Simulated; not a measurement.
# How settings change the result for glassy Ba4.1Hf30.6O65.3 (121 atoms), part 2 of 2

One fixed geometry of glassy Ba4.1Hf30.6O65.3 (121 atoms) is solved on a ladder of settings. A setting counts as converged where the r.m.s. difference of forces stays under 1 % of the r.m.s. force.

Kohn-Sham DFT, PBE, PAW (set soft_2), plane waves.

The cell: 5 Ba, 37 Hf and 79 O. The quench rate of 20 K/ps is orders of magnitude faster than experiment. The network of bonds at the start is that of the classical potential that made the cell. The Brillouin zone is sampled at Γ only, in a cell whose shortest periodic width is 12 Å. No spin–orbit coupling is included.

So far. Step 6 (Functional LDA): Forces differ from the reference by 141 meV/Å r.m.s., 22 % of their size; the pressure by -11 GPa and the gap by -0.15 eV. Step 7 (Other settings): Forces differ from the reference by 48 meV/Å r.m.s., 7.4 % of their size; the pressure by +1.9 GPa and the gap by +0.11 eV.

**9. What the reference run shows**

With the settings judged, the reference run is read for its physics.

Length of the force by element:

| element | coordination | atoms | mean length of the force (eV/Å) | spread | least | most |
| --- | --- | --- | --- | --- | --- | --- |
| Ba | all | 5 | 1.12 | 0.367 | 0.692 | 1.73 |
| Hf | all | 37 | 1.39 | 0.666 | 0.257 | 3.46 |
| O | all | 79 | 0.782 | 0.333 | 0.115 | 2.13 |

Löwdin charges by element (they lack the spilled electrons, 0.042 e an atom on average):

| element | coordination | atoms | mean charge (e) | spread | least | most |
| --- | --- | --- | --- | --- | --- | --- |
| Ba | all | 5 | 1.81 | 0.0077 | 1.80 | 1.82 |
| Hf | all | 37 | 1.42 | 0.0577 | 1.30 | 1.54 |
| O | all | 79 | -0.715 | 0.0509 | -0.887 | -0.629 |

Density of states as counts of states in windows of 1 eV (from the Fermi level), total and the larger projections:

| from (eV) | to (eV) | total | O p | Hf d | Hf f |
| --- | --- | --- | --- | --- | --- |
| -14 | -13 | 0.0 | 0.0 | 0.0 | 0.0 |
| -13 | -12 | 5.4 | 0.0 | 0.0 | 5.4 |
| -12 | -11 | 183.7 | 0.8 | 0.2 | 170.7 |
| -11 | -10 | 344.1 | 1.6 | 0.4 | 324.7 |
| -10 | -9 | 14.8 | 0.1 | 0.0 | 14.6 |
| -9 | -6 | 0.0 | 0.0 | 0.0 | 0.0 |
| -6 | -5 | 19.3 | 13.4 | 4.1 | 0.1 |
| -5 | -4 | 76.8 | 54.3 | 17.5 | 0.2 |
| -4 | -3 | 102.7 | 77.8 | 19.3 | 0.3 |
| -3 | -2 | 100.8 | 83.4 | 12.1 | 0.4 |
| -2 | -1 | 112.4 | 100.5 | 7.5 | 0.4 |
| -1 | 0 | 60.6 | 56.1 | 2.7 | 0.2 |
| 0 | 1 | 1.4 | 1.3 | 0.1 | 0.0 |
| 1 | 2 | 0.0 | 0.0 | 0.0 | 0.0 |
| 2 | 3 | 0.1 | 0.0 | 0.0 | 0.0 |
| 3 | 4 | 28.5 | 3.0 | 21.4 | 0.0 |
| 4 | 5 | 76.8 | 9.0 | 58.8 | 0.0 |

With fixed occupations the program's Fermi level is the highest filled level; weight inside the gap is the broadening of levels at its edges.

Between -26 and -14 eV lie 166 more states.

The stored curve holds about 1188 of the 1486 electrons; the rest, give or take the few that broadening carries across the Fermi level, lie in deeper levels below its range.

The levels nearest the highest filled one (over half full), pooled over k-points and spins:

| level less the highest filled one (eV) | occupation |
| --- | --- |
| -0.311 | 2 |
| -0.234 | 2 |
| -0.202 | 2 |
| -0.132 | 2 |
| -0.0989 | 2 |
| 0 | 2 |
| 3.23 | 0 |
| 3.24 | 0 |
| 3.44 | 0 |
| 3.51 | 0 |
| 3.57 | 0 |
| 3.60 | 0 |

Valence density in the ac plane at fractional y = 0.112, with atoms of Ba and Hf and O within 0.2 Å of it. It is the smooth field of the valence electrons, not physical close to the nuclei.

Ten steps, logarithmic in the rise over the least value, from '0' (0 e/Å³) to '9' (26 e/Å³), each cell a mean:
```
001489963357642000000000000000000
322489963245531000000001222111112
542245531112110000000012443222224
432111100000000000012222343222223
110000000000000001146752111111111
000000000000000001258873100011100
000000001121000000146652000122210
012221013333200000012210000133210
123431123333210000001110000122332
322321123333210000000100000014676
411100012222100000000000001125898
310000000111100000000000133324676
100000001344310001222211356532222
000000002466420012332221356531000
000000001355310012221110122210000
001222110122100000100000000011100
012333321000000000000000000124421
113322331000000000000000000246652
013333321000000000000001222246642
001233210000000000011113676423320
000011000000000001344325899621000
000000000000000012566424787410000
000011100011110112455311233111000
000246531235431111122100000011000
```
Columns run along a (11.8 Å), rows up along c (11.8 Å). Atoms in or near the plane, at fractional coordinates: Ba at (0.14, 0.25), Hf at (0.77, 0.13), Hf at (0.17, 0.95), O at (0.32, 0.42), O at (0.35, 0.97), O at (0.80, 0.46), O at (0.60, 0.09), O at (0.90, 0.25).

Electrostatic potential energy in the ac plane at fractional y = 0.112, with atoms of Ba and Hf and O within 0.2 Å of it. With pseudopotentials it is smooth inside the atoms' cores, unlike the true potential.

Ten even steps from '0' (-28 eV) to '9' (18 eV), each cell a mean:
```
997300015720058888999999999999999
887300015862379999999999989888899
247642257899999999999999646766775
469887789999999999876678657765676
999999999999999998741126899887889
999999999888899998620004799999999
999999987667889998741126899998999
999899874223688999876678999987899
886589851001478999999999999987666
588899862102578999999999999974101
379999986546789999999999999862000
579999998888999999998888986774101
899999999744799999887667710177666
999999999300489998777667730289889
999988999622689999888778998999999
998655789988889999999999999999999
975201258999999999999999999986689
873000047899999999999999999940039
974100157999999999999988666751159
987433578999999999999974101477899
998888899999999999755772010168999
999999999999998888300473000379999
999877789999998778623787545789999
998632257873478778999999888999999
```
Columns run along a (11.8 Å; values clipped at the 3rd and 97th percentile), rows up along c (11.8 Å). Atoms in or near the plane, at fractional coordinates: Ba at (0.14, 0.25), Hf at (0.77, 0.13), Hf at (0.17, 0.95), O at (0.32, 0.42), O at (0.35, 0.97), O at (0.80, 0.46), O at (0.60, 0.09), O at (0.90, 0.25).

Mean Löwdin charges: Ba +1.81, Hf +1.42, O -0.72 e (they miss 0.34 % of the electrons, so they add up to more than the cell's charge). The largest share in the top eV of filled states is O p (94 % of the projected weight), and in the lowest eV of empty states Hf d (81 % of the projected weight).

**10. Local order**

Bonds and neighbours are counted at the geometry of the runs.

Density 8.55 g/cm³, 13.73 Å³ an atom.

g(r), total and by pair (bins of 0.2 Å):

| r (Å) | total | O-O | O-Hf | O-Ba | Hf-Hf | Hf-Ba | Ba-Ba |
| --- | --- | --- | --- | --- | --- | --- | --- |
| 1.90 | 0.14 | 0.00 | 0.35 | 0.00 | 0.00 | 0.00 | 0.00 |
| 2.10 | 3.57 | 0.00 | 8.93 | 0.00 | 0.00 | 0.00 | 0.00 |
| 2.30 | 0.62 | 0.00 | 1.55 | 0.00 | 0.00 | 0.00 | 0.00 |
| 2.50 | 0.35 | 0.58 | 0.19 | 0.54 | 0.00 | 0.00 | 0.00 |
| 2.70 | 1.11 | 2.17 | 0.13 | 2.54 | 0.00 | 0.00 | 0.00 |
| 2.90 | 1.44 | 2.80 | 0.19 | 2.83 | 0.11 | 0.00 | 0.00 |
| 3.10 | 1.07 | 1.99 | 0.14 | 2.06 | 0.59 | 0.00 | 0.00 |
| 3.30 | 1.03 | 1.54 | 0.23 | 0.61 | 2.49 | 0.31 | 0.00 |
| 3.50 | 0.75 | 0.64 | 0.66 | 0.68 | 1.42 | 1.76 | 0.00 |
| 3.70 | 1.00 | 0.45 | 1.00 | 0.63 | 2.89 | 4.21 | 0.00 |
| 3.90 | 0.94 | 0.41 | 1.08 | 0.43 | 2.60 | 2.59 | 0.00 |
| 4.10 | 1.11 | 0.99 | 1.10 | 1.19 | 1.28 | 2.53 | 0.00 |
| 4.30 | 0.92 | 0.82 | 1.11 | 0.73 | 0.58 | 1.18 | 0.00 |
| 4.50 | 0.86 | 0.54 | 1.33 | 0.91 | 0.24 | 0.72 | 2.70 |
| 4.70 | 0.99 | 0.76 | 1.46 | 0.68 | 0.35 | 0.49 | 0.00 |
| 4.90 | 1.10 | 1.04 | 1.31 | 1.58 | 0.36 | 0.44 | 4.40 |
| 5.10 | 1.02 | 1.09 | 1.13 | 0.90 | 0.48 | 0.56 | 2.06 |
| 5.30 | 1.19 | 1.48 | 0.92 | 1.67 | 0.92 | 0.51 | 0.00 |
| 5.50 | 1.00 | 1.30 | 0.71 | 1.39 | 0.76 | 0.58 | 0.00 |
| 5.70 | 1.07 | 1.27 | 0.83 | 1.13 | 1.25 | 0.99 | 0.00 |

Bonds by pair of elements; cutoffs follow the first minimum of g(r), held within bounds set by covalent radii, and pairs that aren't listed don't count as bonded:

| pair A-B | cutoff (Å) | bonds | mean length (Å) | spread (Å) | shortest (Å) | B about A | A about B |
| --- | --- | --- | --- | --- | --- | --- | --- |
| O-Hf | 2.82 | 226 | 2.15 | 0.126 | 1.98 | 2.86 | 6.11 |
| O-Ba | 3.29 | 40 | 2.89 | 0.203 | 2.47 | 0.506 | 8 |

The cutoff for O-Ba falls short of the minimum of g(r), so counts run low and odd coordinations can be artefacts.

How many atoms have how many bonded neighbours:

| element | mean | 2 | 3 | 4 | 5 | 6 | 7 | 8 | 9 | 10 |
| --- | --- | --- | --- | --- | --- | --- | --- | --- | --- | --- |
| Ba | 8 | 0 | 0 | 0 | 1 | 0 | 0 | 2 | 1 | 1 |
| Hf | 6.11 | 0 | 0 | 0 | 2 | 29 | 6 | 0 | 0 | 0 |
| O | 3.37 | 2 | 47 | 29 | 1 | 0 | 0 | 0 | 0 | 0 |

First main peaks of g(r), for some of the pairs, lie near 2.9 Å (O-O), 2.1 Å (O-Hf), 2.8 Å (O-Ba) and 3.7 Å (Hf-Ba).

The surroundings of Hf7, which bears the longest force, nearest first, numbered as they follow in the input and with coordinates relative to it.

| atom | x | y | z | distance (Å) | bonds | Löwdin charge (e) | Fx | Fy | Fz (eV/Å) |
| --- | --- | --- | --- | --- | --- | --- | --- | --- | --- |
| Hf7 | 0.00 | 0.00 | 0.00 | 0.00 | 6 | 1.41 | 2.28 | -1.45 | 2.17 |
| O117 | 0.41 | 0.96 | 1.71 | 2.00 | 3 | -0.68 | 0.02 | 0.59 | 0.35 |
| O71 | -0.88 | -0.38 | -1.83 | 2.07 | 3 | -0.65 | 0.20 | 0.59 | -0.06 |
| O74 | 0.29 | -1.79 | 1.02 | 2.08 | 3 | -0.74 | -0.33 | 0.23 | 0.55 |
| O54 | -2.14 | 0.03 | 0.36 | 2.17 | 4 | -0.76 | -0.55 | 0.61 | 0.11 |
| O47 | -0.39 | 1.98 | -0.79 | 2.17 | 3 | -0.71 | -0.82 | 0.65 | -0.28 |
| O98 | 2.10 | -0.45 | -0.59 | 2.23 | 4 | -0.74 | 0.04 | 0.71 | 0.23 |
| Hf36 | -2.29 | 1.16 | -1.49 | 2.97 | 6 | 1.39 | 0.70 | -0.21 | -1.30 |
| O86 | 2.44 | 2.53 | -0.42 | 3.54 | 3 | -0.68 | -0.09 | 0.07 | 0.00 |
| Hf21 | -3.13 | -1.68 | 1.05 | 3.71 | 6 | 1.44 | 0.03 | -1.42 | -0.02 |
| Hf25 | -0.49 | -1.61 | -3.35 | 3.74 | 6 | 1.46 | 0.11 | -0.26 | 0.13 |
| O51 | 1.39 | -2.20 | -2.70 | 3.75 | 3 | -0.65 | 0.33 | 0.00 | -0.19 |
| Ba1 | 3.08 | -0.72 | 2.04 | 3.76 | 9 | 1.81 | -0.81 | 0.18 | -0.30 |

The column of bonds counts only the pairs O-Hf within 2.82 Å, O-Ba within 3.29 Å; other neighbours, such as metal atoms beside each other in a compound, aren't counted, and periodic images can show an atom twice.

**11. What came out**

```json
{
 "free energy per atom": "-5425.3030 eV/atom",
 "pressure": "-2.896 GPa",
 "r.m.s. force component": "0.6479 eV/Å",
 "gap (highest filled to lowest empty level)": "3.232 eV",
 "wall time of the 6 DFT runs": "7.9 min"
}
```

In words: No finished run tests a higher cutoff or a denser k-mesh on its own, so convergence there is open. Of the numerical variants, cutoff 300 eV (5.7 %) and cutoff 250 eV (18 %) lie over 1 %. The change to functional LDA moves the forces by 141 meV/Å r.m.s. (22 %). Left aside here: hamiltonian.hubbard.double_counting = "fll" and hamiltonian.hubbard.sites = [{"species": "Hf", "l": "d", "u_eff": 2.0}] (48 meV/Å).

In the run with charge -1 (smearing 0.025 eV, spin polarised): the cell holds a total moment of 0.992 μB. In the reference run: filled and empty levels are parted by 3.23 eV (at Γ alone); a semilocal functional tends to put such gaps too low. In a disordered cell it changes from sample to sample, and tail or defect levels can set it.

Caveats: In the spin-polarised runs the search for a state of lower energy was switched off. The force components of 0.65 eV/Å r.m.s. hold both thermal displacement and the mismatch between the potential that made the cell and DFT. The pressure of -2.9 GPa is that of one thermal frame, in which the classical model's bond lengths enter as well as the volume, without the kinetic term. Charged cells carry a uniform neutralising background, with no correction for images.

Calculation beside experiment:

| quantity | measured | this cell | difference | method of the measurement |
| --- | --- | --- | --- | --- |
| nearest Hf–O distance | 2.08 Å | 2.12 Å | +1.9 % | EXAFS fit |

The cell differs from the measured distances by up to 1.9 %. Distances of this cell are positions of the first main peak of g(r), or bond means where the peak is narrow; means over all bonds within a cutoff lie farther out for broad shells. The network comes from the model that made the cell; DFT did not move the atoms, so distances and counts test that model.

Wall times in the study that this comes from, which may hold more runs than are used here (Ba5Hf37O79, 121 atoms, k-mesh 1×1×1), all on 8 threads of Intel Xeon at 2.70GHz, shared host:

| run | level | charge | cutoff | wall time |
| --- | --- | --- | --- | --- |
| SCF and DOS | PBE | 0 | 420 eV | 80 s |
| SCF and DOS | PBE, spin-polarised | -1 | 420 eV | 2.8 min |
| SCF and DOS (altered settings) | PBE | 0 | 250 eV | 37 s |
| SCF and DOS (altered settings) | PBE | 0 | 300 eV | 45 s |
| SCF and DOS | LDA | 0 | 420 eV | 61 s |
| SCF and DOS | PBE+U | 0 | 420 eV | 87 s |

[Logs are printed without paths, hosts, clocks, repeated set-up lines and the standing remarks that a program may print on its own settings, such as how far it seeks lower states.]

[Hosts, paths, dates, database ids (printed as entryN), source tags and the programs' standing remarks are cut or masked in the printed files.]
